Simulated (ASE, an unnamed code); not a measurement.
# AlN(110) slab (350 atoms): from LDA to hybrid functionals, part 3 of 3

Wanted: a ladder of functionals for AlN(110) slab (350 atoms) at one geometry.

unnamed code; Kohn-Sham DFT, PBE, PAW (set soft_2), plane waves.

The cell: 175 Al and 175 N. Beside vacuum, support functions can miss their usual error bounds without a warning. The main run has no spin polarisation. Only the Γ point is sampled, in a cell whose shortest periodic width is 22 Å.

So far. Step 8 (Functional PBEsol): Forces differ from the reference by 48 meV/Å r.m.s., 4.5 % of their size. Step 9 (Functional B3LYP): Forces differ from the reference by 171 meV/Å r.m.s., 16 % of their size; the gap by +1.5 eV. It took 61 s and 22 cycles; the reference's time can't be set against it, since the two runs asked for unlike analyses.

## 10. Changed: hamiltonian.pseudopotentials.kind = "nc"

Changed here: hamiltonian.pseudopotentials.kind = "nc".

This step: Kohn-Sham DFT, PBE, norm-conserving pseudopotentials, plane waves (unnamed code).

input.yaml reads:

```yaml
crystal:
  lattice:
    - [21.67989, 0.0, 0.0]
    - [0.0, 21.9, 0.0]
    - [0.0, 0.0, 16.19426]
  atoms:
    [... the 350 atom lines of step 2 ...]
kpoints:
  mp_grid: { grid: [1, 1, 1] }
hamiltonian:
  xc: pbe
  pseudopotentials: { kind: nc }
scf:
  occupations: { method: fixed }
output:
  forces: true
  populations: true
  dos:
    method: { smearing: { sigma: 0.1 } }
    de: 0.1
    projected: { site_lists: { Al: [Al], "N": ["N"] } }
  eigenvalues: true
```

Run with:

```
$ dft run input.yaml --threads 32 --pin off --max-ram 143360MiB --backend cuda --events-out ev --progress --plain --runs-dir out
```

Numbers of over 12 decimals in the logs are rounded to 6 here.

The program printed:

```text
[...]
GPU FFT provider: cuFFT
GPU libraries: cuBLAS 13.8.1, cuFFT 12.4.0, cuSOLVER 12.3.2
[...]
Crystal: 350 atoms, lattice volume = 7688.866 Å³
Basis set: ecut = 1240 eV, 762285 PW (Γ), exchange–correlation on 500×512×384 points (8 copies of the dense FFT grid, shifted against one another)
Bands: 1050, of which v1, the nominal top of the filled ones, is band 700 counted from 1 (699 counted from 0)
Symmetry: 1 space group operations
[...]
k-points: 1
[...]
GPU buffer pool allocated for 12288000 grid points (all kernels)
[...]
GPU projectors: on the FFT box's points about the atoms, with room for 4227650 of them (16 bands a pass); a geometry past the room, sums that fail their trial, or a want of GPU memory keeps the tables, and a block in half precision can take them where they are the faster
[...]
SCF iter   1: F=—  HF=-81652.673005 eV  |F-HF|=—  |Δ(HF+E_count)|=         —  Δρ=1.33e-1  dr2=1.84e3  ethr=3.10e-3  ⟨swp⟩=6.0  Hψ=4509  notcnv=0  defer=347
[...]
SCF iter  13: F=—  HF=-81120.913364 eV  |F-HF|=—  |Δ(HF+E_count)|=   6.54e-7  Δρ=1.79e-6  dr2=1.75e-7  ethr=8.74e-11  ⟨swp⟩=2.0  Hψ=1369  notcnv=0  defer=347
SCF iter  14: F=-81120.913364 eV  HF=-81120.913364 eV  |F-HF|=4.75e-8  |Δ(HF+E_count)|=   1.20e-7  Δρ=9.93e-7  dr2=8.94e-8  ethr=7.14e-12  ⟨swp⟩=31.0  Hψ=10559  notcnv=0
SCF 1 converged in 14 iterations: F = -81120.913364 eV  dr2 = 8.94e-8
SCF converged after 14 iterations
Free energy (F): -81120.913364 eV
[...]
Internal energy: -81120.913364 eV  (E = F + TS)
E sigma→0 (E₀):  -81120.913364 eV
Fermi energy:    1.273027 eV
[...]
Σ components = -81120.913364   (vs F -81120.913364, Δ=0.00e0)
--- Forces (eV/Å), atoms counted from 1 ---
[... 350 lines of forces left out ...]
  max |Σ_I F_I| component: 2.92e-4 eV/Å
--- Band table (eV) ---
[... left out ...]
--- Löwdin populations: 350 sites ---
  site symbol       q [e]
[... 350 lines, one an atom, left out ...]
  spilling = 0.009448 (of n_electrons = 1400.000000)
```

Elapsed: 19 s, on 1 × NVIDIA GB200 with 32 threads of Arm Neoverse V2, shared host; peak memory 10 GiB.

That memory is the host's; the program planned up to 92.6 GiB on the GPU.

Forces differ from the reference by 8.3 meV/Å r.m.s., 0.78 % of their size; the gap by -0.022 eV. It took 19 s and 14 cycles; the reference's time can't be set against it, since the two runs asked for unlike analyses.

## 11. The ladder side by side

Each row is set against the plane-wave reference (Kohn-Sham DFT, PBE, PAW (set soft_2), plane waves; r.m.s. force component 1.05 eV/Å). Times are for 1 × NVIDIA GB200 with 32 threads of Arm Neoverse V2, shared host. The reference's time includes grids, which some other runs skip.

```csv
run,"Δ force, r.m.s. (meV/Å)",share of r.m.s. force (%),Δ gap (eV),cycles,time,host memory (GiB),planned on the GPU (GiB)
reference,-,-,-,10,6.3 s,2.9,21
functional HSE06,184,17.5,1.05,21,61 s,9.6,31
functional r2SCAN (500 eV),133,12.7,0.379,11,8.3 s,3.4,27
functional LDA,137,13.0,0.0064,11,5.9 s,2.9,22
"functional HSE06, support functions",184,17.5,1.05,18,25 s,5.0,22
functional PBE0,189,17.9,1.78,22,65 s,9.7,31
functional PBEsol,47.9,4.55,-0.0014,11,5.3 s,2.9,21
functional B3LYP,171,16.3,1.46,22,61 s,9.6,31
hamiltonian.pseudopotentials.kind = "nc",8.26,0.784,-0.0222,14,19 s,10,93
```

## 12. The reference in detail

The comparisons rest on this run, so its electronic structure is set out here.

Neighbours are counted within 2.33 Å (Al-N).

Length of the force by element and coordination:

| element | coordination | atoms | mean length of the force (eV/Å) | spread | least | most |
| --- | --- | --- | --- | --- | --- | --- |
| Al | all | 175 | 1.83 | 1.03 | 0.251 | 3.51 |
| Al | 3 | 70 | 3.02 | 0.237 | 2.49 | 3.51 |
| Al | 4 | 105 | 1.04 | 0.426 | 0.251 | 2.25 |
| N | all | 175 | 1.34 | 0.653 | 0.240 | 2.74 |
| N | 3 | 70 | 2.00 | 0.374 | 1.26 | 2.74 |
| N | 4 | 105 | 0.902 | 0.367 | 0.240 | 1.91 |

Löwdin charges by element and coordination (they lack the spilled electrons, 0.037 e an atom on average):

| element | coordination | atoms | mean charge (e) | spread | least | most |
| --- | --- | --- | --- | --- | --- | --- |
| Al | all | 175 | 1.08 | 0.0179 | 1.05 | 1.11 |
| Al | 3 | 70 | 1.10 | 0.0091 | 1.07 | 1.11 |
| Al | 4 | 105 | 1.07 | 0.0107 | 1.05 | 1.09 |
| N | all | 175 | -1.00 | 0.022 | -1.04 | -0.958 |
| N | 3 | 70 | -0.980 | 0.0088 | -1.000 | -0.958 |
| N | 4 | 105 | -1.02 | 0.0072 | -1.04 | -1.01 |

Density of states as counts of states in windows of 1 eV (from the Fermi level), total and some projections:

```csv
from (eV),to (eV),total,N p,Al p,Al s,N s
-14,-13,126.2,0.9,31.4,8.9,84.5
-13,-12,118.8,1.4,27.0,6.5,83.4
-12,-7,0.0,0.0,0.0,0.0,0.0
-7,-6,21.2,12.4,4.8,3.5,0.4
-6,-5,148.7,94.8,23.8,24.3,4.9
-5,-4,130.1,83.9,18.2,20.1,6.9
-4,-3,151.5,107.0,24.1,13.1,5.9
-3,-2,233.8,182.5,38.0,8.8,2.3
-2,-1,206.5,173.7,24.8,3.4,1.8
-1,0,156.7,139.9,10.2,0.7,2.5
0,1,2.7,1.5,0.4,0.5,0.2
1,2,35.0,9.8,15.3,6.8,2.4
2,3,103.4,18.3,58.5,21.4,3.2
3,4,26.2,2.2,15.0,0.7,3.5
4,5,64.8,8.0,30.2,1.9,7.1
```

The curve was stored every 0.100 eV, coarse against its broadening of 0.08 eV, so these counts are rough.

With fixed occupations the program's Fermi level is the highest filled level; weight inside the gap is the broadening of levels at its edges.

Between -16 and -14 eV lie 105 more states.

Not all projections were asked for or kept, so they needn't add up to the total.

The levels nearest the highest filled one (over half full), pooled over k-points and spins:

```
level less the highest filled one (eV)  occupation
                               -0.0714           2
                               -0.0575           2
                               -0.0348           2
                               -0.0331           2
                               -0.0287           2
                                     0           2
                                  1.02           0
                                  1.46           0
                                  1.48           0
                                  1.57           0
                                  1.63           0
                                  1.71           0
```

Planar average of the electrostatic potential energy along the normal, with the Fermi level as zero, after a running mean with a triangular window 4 Å wide at its base:

```
height (Å)  potential energy (eV)
       0.0                   4.70
       0.4                   4.70
       0.9                   4.71
       1.3                   4.70
       1.9                   4.66
       2.3                   4.53
       2.7                   4.18
       3.2                   3.16
       3.6                   2.04
       4.2                   0.26
       4.6                  -1.21
       5.0                  -2.49
       5.5                  -3.48
       5.9                  -3.93
       6.5                  -4.36
       6.9                  -4.34
       7.3                  -4.26
       7.8                  -4.46
       8.2                  -4.51
       8.8                  -4.31
       9.2                  -4.35
       9.6                  -4.44
      10.1                  -4.15
      10.5                  -3.74
      11.1                  -2.92
      11.5                  -1.79
      11.9                  -0.34
      12.4                   1.51
      12.8                   2.71
      13.4                   3.89
      13.8                   4.37
      14.2                   4.57
      14.7                   4.65
      15.1                   4.67
      15.7                   4.69
      16.1                   4.70
```

Mean Löwdin charges: Al +1.08, N -1.00 e (they miss 0.93 % of the electrons, so they add up to more than the cell's charge). The largest share in the top eV of filled states is N p (91 % of the projected weight), and in the lowest eV of empty states Al p (44 % of the projected weight). The potential slopes across the vacuum by 0.016 eV/Å: the slab bears a dipole, and with periodic images along the normal there is no flat vacuum level to read.

## 13. Structure statistics

These statistics describe the geometry on which the runs were made.

Normalised to the volume that the atoms fill. Pair distribution functions g(r), in bins of 0.2 Å:

```
r (Å)  total  Al-Al  Al-N   N-N
 1.80   2.53   0.00  5.05  0.00
 2.00   1.96   0.00  3.91  0.00
 2.20   0.00   0.00  0.00  0.00
 2.40   0.00   0.00  0.00  0.00
 2.60   0.00   0.00  0.00  0.00
 2.80   0.00   0.00  0.00  0.00
 3.00   2.39   4.67  0.00  4.90
 3.20   2.09   4.29  0.00  4.08
 3.40   0.00   0.00  0.00  0.00
 3.60   3.10   0.00  6.20  0.00
 3.80   0.03   0.00  0.06  0.00
 4.00   0.00   0.00  0.00  0.00
 4.20   0.01   0.01  0.00  0.02
 4.40   1.02   2.04  0.00  2.04
 4.60   0.01   0.00  0.02  0.00
 4.80   1.64   0.00  3.29  0.00
 5.00   0.00   0.00  0.00  0.00
 5.20   0.02   0.05  0.00  0.04
 5.40   2.47   4.93  0.00  4.94
 5.60   0.91   0.00  1.81  0.00
 5.80   0.54   0.00  1.06  0.00
 6.00   0.00   0.00  0.00  0.00
 6.20   0.84   1.68  0.00  1.68
 6.40   1.15   0.00  2.30  0.00
 6.60   0.30   0.00  0.61  0.00
 6.80   0.21   0.42  0.00  0.43
 7.00   0.99   1.98  0.00  1.97
 7.20   0.59   0.00  1.18  0.00
```

Bonds by pair of elements; cutoffs follow the first minimum of g(r), held within bounds set by covalent radii, and pairs that aren't listed don't count as bonded:

```csv
pair A-B,cutoff (Å),bonds,mean length (Å),spread (Å),shortest (Å),B about A,A about B
Al-N,2.33,630,1.90,0.028,1.81,3.6,3.6
```

How many atoms have how many bonded neighbours:

```csv
element,mean,3,4
Al,3.6,70,105
N,3.6,70,105
```

With the cutoffs above, 60 % of Al atoms have 4 and 60 % of N atoms have 4 bonded neighbours.

Local excerpt of 18 atoms (numbers count through the whole input) about Al199, which bears the longest force among the free atoms; x, y, z are measured from there.

```
 atom      x      y      z  distance (Å)  bonds  Löwdin charge (e)     Fx     Fy  Fz (eV/Å)
Al199   0.00   0.00   0.00          0.00      3               1.08  -0.39  -2.45      -2.45
 N190   1.51  -1.13  -0.05          1.89      3              -0.98   0.47   1.96       0.97
 N140  -1.55  -1.12  -0.09          1.92      3              -0.97  -0.23   2.36       1.36
 N198  -0.02   1.11  -1.62          1.97      4              -1.01   0.13  -0.13       0.98
Al249   3.08  -0.02  -0.06          3.08      3               1.09  -0.08  -2.40      -1.73
Al247   1.51   2.21  -1.61          3.12      4               1.06   0.39   0.22       0.25
Al149  -3.12   0.03  -0.07          3.12      3               1.10   0.25  -3.17      -1.35
Al187   1.55  -2.19  -1.61          3.13      4               1.05  -0.29   0.12       0.60
Al197  -1.54   2.20  -1.60          3.13      4               1.06  -0.54   0.06       0.37
Al137  -1.57  -2.22  -1.60          3.16      4               1.06   0.09   0.88       0.29
Al195  -0.01   0.00  -3.16          3.16      4               1.08  -0.59  -0.50       0.14
 N250   1.53   3.26  -0.06          3.60      3              -0.98  -0.11   2.05       1.06
 N248   3.06   1.08  -1.62          3.63      4              -1.02   0.07   0.61       1.05
 N200  -1.57   3.27  -0.09          3.63      3              -0.99  -0.30   1.95       1.53
 N186   1.51  -1.09  -3.15          3.66      4              -1.02   0.38  -0.45      -0.05
 N148  -3.12   1.08  -1.58          3.66      4              -1.03   0.28   0.97       0.11
 N138  -0.03  -3.31  -1.63          3.69      4              -1.02   0.41   0.54       0.94
 N136  -1.59  -1.10  -3.16          3.70      4              -1.02   0.43   0.15       0.32
```

The column of bonds counts only the pairs Al-N within 2.33 Å; other neighbours, such as metal atoms beside each other in a compound, aren't counted, and periodic images can show an atom twice.

## 14. Results

* free energy per atom: -461.6210 eV/atom
* r.m.s. force component: 1.053 eV/Å
* gap (highest filled to lowest empty level): 1.018 eV
* wall time of the 9 DFT runs: 4.3 min

What this shows: In order of size, the gap is 1.02 eV (PBEsol), 1.02 eV (PBE), 1.02 eV (LDA), 1.40 eV (r2SCAN), 2.07 eV (HSE06), 2.47 eV (B3LYP) and 2.80 eV (PBE0). Among the changes of functional, dispersion, potentials or spin set against this reference that can be judged, functional PBE0 moves the forces most, by 189 meV/Å r.m.s. (18 %). Left aside here: functional HSE06, support functions (184 meV/Å) and hamiltonian.pseudopotentials.kind = "nc" (8.3 meV/Å). The gap changes by +1.05 eV with HSE06.

Between filled and empty levels lie 1.02 eV (at Γ alone); states at the surface or the caps may set this spacing. With the cutoffs above, 60 % of Al atoms have 4 and 60 % of N atoms have 4 bonded neighbours.

What to keep in mind: The geometry was built by rule, was displaced at random and isn't relaxed at this level: its force components are 1.1 eV/Å r.m.s. The slab bears a dipole and has periodic images along its normal, so a spurious field crosses the vacuum.

[Logs are printed without paths, hosts, clocks, repeated set-up lines and the standing remarks that a program may print on its own settings, such as how far it seeks lower states.]

[Hosts, paths, dates, database ids (printed as entryN), source tags and the programs' standing remarks are cut or masked in the printed files.]
